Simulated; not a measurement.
# V(100) / 3 layers Mo(100) / V(100): conductance against the span of the transmission's k-mesh

A convergence study of V(100) / 3 layers Mo(100) / V(100) over the span of the transmission's k-mesh.

Method: plane-wave DFT, PBE, PAW files; ballistic transport by layer matching (Landauer), zero bias.

## (1) The starting structure

The cell holds 14 atoms: 11 V and 3 Mo. Its edges and angles: a = 3.026 Å, b = 3.026 Å, c = 21.749 Å, α = 90.0°, β = 90.0°, γ = 90.0°. It derives from V and Mo. Regions: lead, 11 atoms (11 V); films, 3 atoms (3 Mo). The structure is stacked along c, and the current runs across the ab planes.

## (2) Rung 1

This rung of a ladder sets the span of the transmission's k-mesh to 10 Å, coarser than advised. Energies from -0.27 to 0.27 eV in steps of 0.036 eV cover the slope of the Fermi function at 300 K, so the program can form a conductance.

input.yaml

```yaml
crystal:
  lattice:
    - [3.026, 0.0, 0.0]
    - [0.0, 3.026, 0.0]
    - [0.0, 0.0, 21.7485630105]
  atoms:
    - { symbol: V, position: [0.0, 0.0, 0.0347839073] }
    - { symbol: V, position: [0.5, 0.5, 0.1043517219] }
    - { symbol: V, position: [0.0, 0.0, 0.1739195366] }
    - { symbol: V, position: [0.5, 0.5, 0.2434873512] }
    - { symbol: V, position: [0.0, 0.0, 0.3130551658] }
    - { symbol: Mo, position: [0.5, 0.5, 0.3869647463] }
    - { symbol: Mo, position: [0.0, 0.0, 0.4652160927] }
    - { symbol: Mo, position: [0.5, 0.5, 0.543467439] }
    - { symbol: V, position: [0.0, 0.0, 0.6173770195] }
    - { symbol: V, position: [0.5, 0.5, 0.6869448342] }
    - { symbol: V, position: [0.0, 0.0, 0.7565126488] }
    - { symbol: V, position: [0.5, 0.5, 0.8260804634] }
    - { symbol: V, position: [0.0, 0.0, 0.8956482781] }
    - { symbol: V, position: [0.5, 0.5, 0.9652160927] }
kpoints:
  mp_grid: { grid: [10, 10, 2] }
hamiltonian:
  xc: pbe
scf:
  occupations: { method: fermi_dirac, width: 0.1 }
output:
  transmission: { leads: [[0, 1]], kmesh: [4, 4], e_range: [-0.27, 0.27], de: 0.036 }
```

Launch:

```console
dft run input.yaml --threads 4 --pin off --max-ram 8192MiB --backend cpu --events-out ev --progress --plain --runs-dir out
```

Numbers of over 12 decimals in the logs are rounded to 6 here.

The program printed:

```text
Engine: dft, aarch64-unknown-linux-gnu
Pseudopotentials: kind: paw
Pseudopotential: V, paw, valence charge 13, recommended cutoff 420 eV (normal), V.paw
Pseudopotential: Mo, paw, valence charge 14, recommended cutoff 420 eV (normal), Mo.paw
Functional definition: PBE
  parameter kappa = 0.804
  parameter beta = 0.066725
  exchange = pbe_x(kappa = kappa, mu = beta*pi^2/3)
  correlation = pbe_c(beta = beta)
Crystal: 14 atoms, lattice volume = 199.145 Å³
Basis set: ecut = 420 eV, 3841 PW (Γ)
Bands: 111, of which v1, the nominal top of the filled ones, is band 93 counted from 1 (92 counted from 0)
Symmetry: 16 space group operations
Space group: P4/mmm (ITA 123), of the structure as read, at distance tolerance 5.8e-5 Å
k-points: 42 of 200
Non-local potential: V, projectors of the file, l = 0: 3, l = 1: 2, l = 2: 3, l = 3: 1
Non-local potential: Mo, projectors of the file, l = 0: 3, l = 1: 2, l = 2: 2, l = 3: 1
PAW form: soft (Blöchl's): semilocal exchange-correlation on the pseudo side does not see the compensation charge
PAW one-centre angular grid: V, 590 points (default); XC on 64 Gauss nodes
PAW one-centre angular grid: Mo, 590 points (default); XC on 64 Gauss nodes
Initial density: superposition of atomic densities (neutral atoms: chi_scale 0, normalization atom), corrected by the library's trained network
Initial wavefunctions: pseudopotential atomic-orbital guess
Functional: x = pbe(κ = 0.804, μ = 0.219515), c = pbe(β = 0.066725)
SCF iter   1: F=—  HF=-46905.077536 eV  |F-HF|=—  |Δ(HF+E_count)|=         —  Δρ=1.07e-2  dr2=3.27e0  ethr=1.77e-3  ⟨swp⟩=5.0  Hψ=15353  notcnv=0
preconditioner: auto → Kerker (q_TF=auto, 2.695 Å⁻¹)  [metal: Δε(μ)=0.003 eV  Ē_g=3.216 eV  σ=0.100 eV  W_gap=0.01  n_scr=62 (ndim 8)  ℏωp=22.5 eV  f_vac=0.000  D(μ)=20.67/eV (n_scr^D=264)]
SCF iter   2: F=—  HF=-46905.055965 eV  |F-HF|=—  |Δ(HF+E_count)|=   2.16e-2  Δρ=5.13e-3  dr2=8.23e-1  ethr=1.77e-3  ⟨swp⟩=1.0  Hψ=5377  notcnv=0
SCF iter   3: F=—  HF=-46905.048688 eV  |F-HF|=—  |Δ(HF+E_count)|=   7.28e-3  Δρ=6.67e-4  dr2=9.29e-4  ethr=4.45e-4  ⟨swp⟩=1.0  Hψ=4662  notcnv=0
SCF iter   4: F=—  HF=-46905.048827 eV  |F-HF|=—  |Δ(HF+E_count)|=   1.39e-4  Δρ=2.26e-4  dr2=1.79e-4  ethr=5.02e-7  ⟨swp⟩=2.0  Hψ=6248  notcnv=0
SCF iter   5: F=—  HF=-46905.048826 eV  |F-HF|=—  |Δ(HF+E_count)|=   1.46e-6  Δρ=5.56e-5  dr2=7.71e-6  ethr=9.67e-8  ⟨swp⟩=2.1  Hψ=5724  notcnv=0
SCF iter   6: F=—  HF=-46905.048883 eV  |F-HF|=—  |Δ(HF+E_count)|=   5.71e-5  Δρ=2.08e-5  dr2=2.16e-6  ethr=4.17e-9  ⟨swp⟩=2.0  Hψ=5937  notcnv=0
SCF iter   7: F=—  HF=-46905.048883 eV  |F-HF|=—  |Δ(HF+E_count)|=   3.09e-8  Δρ=6.63e-6  dr2=1.39e-7  ethr=1.17e-9  ⟨swp⟩=1.9  Hψ=5080  notcnv=0
SCF iter   8: F=-46905.048883 eV  HF=-46905.048883 eV  |F-HF|=3.12e-8  |Δ(HF+E_count)|=   8.05e-9  Δρ=1.49e-6  dr2=3.28e-8  ethr=5.41e-11  ⟨swp⟩=5.4  Hψ=10838  notcnv=0
SCF 1 converged in 8 iterations: F = -46905.048883 eV  dr2 = 3.28e-8
  greatest PAW one-centre occupation: 1.000 electrons in one spin orbital (limit 2), on the V atom at site 8 (counted from 0), in its partial waves of l = 0
transmission: 18 of 180 steps passed
transmission: 40 of 180 steps passed
[...]
transmission: 180 of 180 steps passed
SCF converged after 8 iterations
Free energy (F): -46905.048883 eV
Harris-Foulkes:  -46905.048883 eV  (|F-HF|=3.12e-8)
Internal energy: -46904.382326 eV  (E = F + TS)
E sigma→0 (E₀):  -46904.715604 eV
Entropy (-TS):   -0.666557 eV (-47.611 meV/atom)
Fermi energy:    17.146470 eV
--- Per-component energies (eV) ---
  E_band       = -1820.872227
  E_kinetic    = 5016.095386
  E_local      = -12465.952985  (includes V_loc(G=0)·N_el)
  E_nonlocal   = -74.865178
  E_hartree    = 5405.699385
  E_xc         = -1983.948676
  E_vxc        = -2504.163544  (∫ρ·V_xc dr)
  E_paw        = -21841.497838  (= ΣΔE_a)
  E_vpaw       = -2603.385045  (= ΣTr[D̂ρ^β])
  E_aug_tail   = 0.002986  (compensation charges beyond the density's cutoff)
  E_ewald      = -20959.915407
  E_smearing   = -0.666557  (= −TS)
  E_closure    = 0.000000  (closes the sum)
  Σ components = -46905.048883   (vs F -46905.048883, Δ=0.00e0)
--- Band table (eV; the first three rows and the last of 42) ---
  k-point 0: bands = [... 89 lower, 17.5299, 17.6114, 17.6205, 17.6622, 17.6622, 17.6709, 17.6709, 17.8584, ... 14 higher]
  k-point 1: bands = [... 89 lower, 17.5470, 17.5470, 17.5549, 17.5549, 17.5553, 17.7666, 17.7851, 17.8826, ... 14 higher]
  k-point 2: bands = [... 89 lower, 17.4404, 17.4556, 17.5038, 17.6840, 17.7706, 17.7741, 17.8252, 17.8448, ... 14 higher]
  k-point 41: bands = [... 89 lower, 16.5404, 17.4101, 17.4101, 17.5613, 17.5613, 18.4403, 18.4403, 18.9203, ... 14 higher]
--- Transmission ---
  basis      : 81 plane waves across, 30 finite elements along
  points     : 6, standing for a mesh of 4 x 4
  filling    : by the input's occupations and mesh, since the crystals that have channels conduct as metals do. If one of these is a semiconductor, that mesh has misplaced its level
  energies   : 16 from -0.270000 to 0.270000 eV about the Fermi level, 0.036000 eV apart; the leads are filled to 0.000000 eV, and channels, transmission and decay are at 0.018000 eV
  crystal 0  : V1, at the sites [0, 1], period 1.5130 Å, over 16.64 Å; its Hamiltonian steps by up to 0.6 meV
    offset         : up to 0.0000 Å between an atom of the period and one for which it stands
    filled         : 59.9 meV over the level at which it is neutral
    channels       : 2.187500e0 a spin
    conductance    : 1.8315e15 S/m² at 300 K; may be off by some 0.0 % by where its bands' edges are placed, 59.5 % from the k-mesh, 9.4 % from the distance to neutral
  junction   : crystal 0 to crystal 0, -0.70 to 19.54 Å
    transmission   : 1.150427e0 a spin
    conductance    : 1.0156e15 S/m² at 300 K (1.7868e15 on every other point, 1.0157e15 on every other energy)
    error estimate : 0.0 % from the energy spacing and 0.0 % from band edges of the leads and from resonances (wavevectors taken as independent; lower de), 136.5 % from the k-mesh, 0.2 % from the steps of its leads' Hamiltonians or their offsets (lay more layers), 10.7 % from the distance to neutral
    resistance     : 4.3868e-4 Ω µm² beyond half of each lead's own
```

Wall time 20 s (4 threads of Arm Neoverse V1, shared host); peak memory 1.2 GiB; 78 s of CPU time.

The column dr2 measures how far the density is from self-consistency, as an energy; F and HF (Harris–Foulkes) agree once it is small.

The run finished; it serves as a test, and its numbers are not taken as the result.

## (3) Rung 2

This rung of a ladder sets the span of the transmission's k-mesh to 20 Å, coarser than advised.

input.yaml: that of step 2 with these lines changed.

```diff
@@ -27,2 +27,2 @@
 output:
-  transmission: { leads: [[0, 1]], kmesh: [4, 4], e_range: [-0.27, 0.27], de: 0.036 }
+  transmission: { leads: [[0, 1]], kmesh: [8, 8], e_range: [-0.27, 0.27], de: 0.036 }
```

The program printed:

```text
[...]
Crystal: 14 atoms, lattice volume = 199.145 Å³
Basis set: ecut = 420 eV, 3841 PW (Γ)
Bands: 111, of which v1, the nominal top of the filled ones, is band 93 counted from 1 (92 counted from 0)
Symmetry: 16 space group operations
[...]
k-points: 42 of 200
[...]
SCF iter   1: F=—  HF=-46905.077536 eV  |F-HF|=—  |Δ(HF+E_count)|=         —  Δρ=1.07e-2  dr2=3.27e0  ethr=1.77e-3  ⟨swp⟩=5.0  Hψ=15353  notcnv=0
[...]
SCF iter   8: F=-46905.048883 eV  HF=-46905.048883 eV  |F-HF|=3.12e-8  |Δ(HF+E_count)|=   8.05e-9  Δρ=1.49e-6  dr2=3.28e-8  ethr=5.41e-11  ⟨swp⟩=5.4  Hψ=10838  notcnv=0
SCF 1 converged in 8 iterations: F = -46905.048883 eV  dr2 = 3.28e-8
[...]
transmission: 48 of 450 steps passed
transmission: 90 of 450 steps passed
[...]
transmission: 450 of 450 steps passed
SCF converged after 8 iterations
Free energy (F): -46905.048883 eV
[...]
Internal energy: -46904.382326 eV  (E = F + TS)
E sigma→0 (E₀):  -46904.715604 eV
Entropy (-TS):   -0.666557 eV (-47.611 meV/atom)
Fermi energy:    17.146470 eV
[...]
--- Band table (eV; the first three rows and the last of 42) ---
  k-point 0: bands = [... 89 lower, 17.5299, 17.6114, 17.6205, 17.6622, 17.6622, 17.6709, 17.6709, 17.8584, ... 14 higher]
  k-point 1: bands = [... 89 lower, 17.5470, 17.5470, 17.5549, 17.5549, 17.5553, 17.7666, 17.7851, 17.8826, ... 14 higher]
  k-point 2: bands = [... 89 lower, 17.4404, 17.4556, 17.5038, 17.6840, 17.7706, 17.7741, 17.8252, 17.8448, ... 14 higher]
  k-point 41: bands = [... 89 lower, 16.5404, 17.4101, 17.4101, 17.5613, 17.5613, 18.4403, 18.4403, 18.9203, ... 14 higher]
--- Transmission ---
  basis      : 81 plane waves across, 30 finite elements along
  points     : 15, standing for a mesh of 8 x 8
[...]
filled         : 18.3 meV over the level at which it is neutral
    channels       : 2.546875e0 a spin
[...]
slowest decay  : 0.0417 /Å at (0.3750, 0.2500)
  junction   : crystal 0 to crystal 0, -0.70 to 19.54 Å
    transmission   : 1.371022e0 a spin
[...]
resistance     : 3.9789e-4 Ω µm² beyond half of each lead's own
```

Run time: 28 s. Hardware: 4 threads; peak memory 1.2 GiB; 1.8 min of CPU time.

The run finished; it serves as a test, and its numbers are not taken as the result.

## (4) Rung 3

This rung of a ladder sets the span of the transmission's k-mesh to 35 Å.

input.yaml: that of step 3 with these lines changed.

```diff
@@ -27,2 +27,6 @@
 output:
-  transmission: { leads: [[0, 1]], kmesh: [8, 8], e_range: [-0.27, 0.27], de: 0.036 }
+  transmission:
+    leads: [[0, 1]]
+    kmesh: [12, 12]
+    e_range: [-0.27, 0.27]
+    de: 0.036
```

The program printed:

```text
[...]
Crystal: 14 atoms, lattice volume = 199.145 Å³
Basis set: ecut = 420 eV, 3841 PW (Γ)
Bands: 111, of which v1, the nominal top of the filled ones, is band 93 counted from 1 (92 counted from 0)
Symmetry: 16 space group operations
[...]
k-points: 42 of 200
[...]
SCF iter   1: F=—  HF=-46905.077536 eV  |F-HF|=—  |Δ(HF+E_count)|=         —  Δρ=1.07e-2  dr2=3.27e0  ethr=1.77e-3  ⟨swp⟩=5.0  Hψ=15353  notcnv=0
[...]
SCF iter   8: F=-46905.048883 eV  HF=-46905.048883 eV  |F-HF|=3.12e-8  |Δ(HF+E_count)|=   8.05e-9  Δρ=1.49e-6  dr2=3.28e-8  ethr=5.41e-11  ⟨swp⟩=5.4  Hψ=10838  notcnv=0
SCF 1 converged in 8 iterations: F = -46905.048883 eV  dr2 = 3.28e-8
[...]
transmission: 86 of 840 steps passed
transmission: 168 of 840 steps passed
[...]
transmission: 840 of 840 steps passed
SCF converged after 8 iterations
Free energy (F): -46905.048883 eV
[...]
Internal energy: -46904.382326 eV  (E = F + TS)
E sigma→0 (E₀):  -46904.715604 eV
Entropy (-TS):   -0.666557 eV (-47.611 meV/atom)
Fermi energy:    17.146470 eV
[...]
--- Band table (eV; the first three rows and the last of 42) ---
  k-point 0: bands = [... 89 lower, 17.5299, 17.6114, 17.6205, 17.6622, 17.6622, 17.6709, 17.6709, 17.8584, ... 14 higher]
  k-point 1: bands = [... 89 lower, 17.5470, 17.5470, 17.5549, 17.5549, 17.5553, 17.7666, 17.7851, 17.8826, ... 14 higher]
  k-point 2: bands = [... 89 lower, 17.4404, 17.4556, 17.5038, 17.6840, 17.7706, 17.7741, 17.8252, 17.8448, ... 14 higher]
  k-point 41: bands = [... 89 lower, 16.5404, 17.4101, 17.4101, 17.5613, 17.5613, 18.4403, 18.4403, 18.9203, ... 14 higher]
--- Transmission ---
  basis      : 81 plane waves across, 30 finite elements along
  points     : 28, standing for a mesh of 12 x 12
[...]
filled         : 19.6 meV over the level at which it is neutral
    channels       : 2.409722e0 a spin
[...]
slowest decay  : 0.1476 /Å at (0.4167, 0.2500)
  junction   : crystal 0 to crystal 0, -0.70 to 19.54 Å
    transmission   : 1.318395e0 a spin
[...]
resistance     : 4.0170e-4 Ω µm² beyond half of each lead's own
```

Elapsed: 41 s, on 4 threads; peak memory 1.2 GiB; 2.5 min of CPU time.

This run has no spin polarisation, although V can carry a moment.

Numbers from this step:

```
free energy                                                                : -46905.0489 eV
energy at zero smearing                                                    : -46904.7156 eV
Fermi energy                                                               : 17.15 eV
cell area                                                                  : 9.157 Å²
step of the lead's potential                                               : 0.6 meV
ballistic conductance of the lead                                          : 2.05e15 S/m²
estimated errors of the lead's conductance                                 : 0, 12.9, 1.5 % (band edges, k-mesh, distance from neutral)
lead conductance per cell                                                  : 2.428 G₀
conductance of the junction                                                : 1.13e15 S/m²
junction conductance per cell                                              : 1.330 G₀
estimated errors of the junction's conductance                             : 0.3, 0, 19.3, 0.2, 1 % (energy step, band edges, k-mesh, leads' steps, distance from neutral)
area resistance that the stack adds (contact term taken off, spin by spin) : 0.4017 fΩ m²
```

Per spin. Table of transmission, zone mean by energy, zero at the Fermi level:

```csv
energy (eV),"transmission, zone mean"
-0.270,1.31
-0.234,1.45
-0.198,1.48
-0.162,1.44
-0.126,1.40
-0.090,1.38
-0.054,1.37
-0.018,1.35
0.018,1.32
0.054,1.29
0.090,1.26
0.126,1.24
0.162,1.22
0.198,1.18
0.234,1.13
0.270,1.10
```

The lead's potential steps by 0.6 meV from period to period, small in itself. The program estimates the junction's conductance to 19 % from the k-mesh, 1 % from the leads' distance from neutral and 0.2 % from their steps.

## (5) Rung 4

This rung of a ladder sets the span of the transmission's k-mesh to 60 Å.

input.yaml: that of step 4 with these lines changed.

```diff
@@ -29,3 +29,3 @@
     leads: [[0, 1]]
-    kmesh: [12, 12]
+    kmesh: [20, 20]
     e_range: [-0.27, 0.27]
```

The program printed:

```text
[...]
Crystal: 14 atoms, lattice volume = 199.145 Å³
Basis set: ecut = 420 eV, 3841 PW (Γ)
Bands: 111, of which v1, the nominal top of the filled ones, is band 93 counted from 1 (92 counted from 0)
Symmetry: 16 space group operations
[...]
k-points: 42 of 200
[...]
--- Transmission ---
  basis      : 81 plane waves across, 30 finite elements along
  points     : 66, standing for a mesh of 20 x 20
[...]
filled         : 17.6 meV over the level at which it is neutral
    channels       : 2.467500e0 a spin
[...]
slowest decay  : 0.0782 /Å at (0.4500, 0.2500)
  junction   : crystal 0 to crystal 0, -0.70 to 19.54 Å
    transmission   : 1.343188e0 a spin
[...]
resistance     : 3.9696e-4 Ω µm² beyond half of each lead's own
[key lines of the parts left out:]
SCF converged after 8 iterations
Free energy (F): -46905.048883 eV
Fermi energy:    17.146470 eV
```

Elapsed: 74 s, on 4 threads; peak memory 1.2 GiB.

This step gave:

| Property | Result |
| --- | --- |
| ballistic conductance of the lead | 2.12e15 S/m² |
| estimated errors of the lead's conductance | 0, 5.2, 1.8 % (band edges, k-mesh, distance from neutral) |
| lead conductance per cell | 2.504 G₀ |
| conductance of the junction | 1.15e15 S/m² |
| junction conductance per cell | 1.360 G₀ |
| estimated errors of the junction's conductance | 0, 1.2, 6.5, 0.2, 1 % (energy step, band edges, k-mesh, leads' steps, distance from neutral) |
| area resistance that the stack adds (contact term taken off, spin by spin) | 0.3970 fΩ m² |

The conductance of the junction is 1.2e15 S/m², 2.2 % over the 1.1e15 S/m² of the last finished run, within the error estimates, leads' steps apart, of 19 and 6.5 %.

(Continued in part 2 of 2.)

[Logs are printed without paths, hosts, clocks, repeated set-up lines and the standing remarks that a program may print on its own settings, such as how far it seeks lower states.]

[Hosts, paths, dates, database ids (printed as entryN), source tags and the programs' standing remarks are cut or masked in the printed files.]
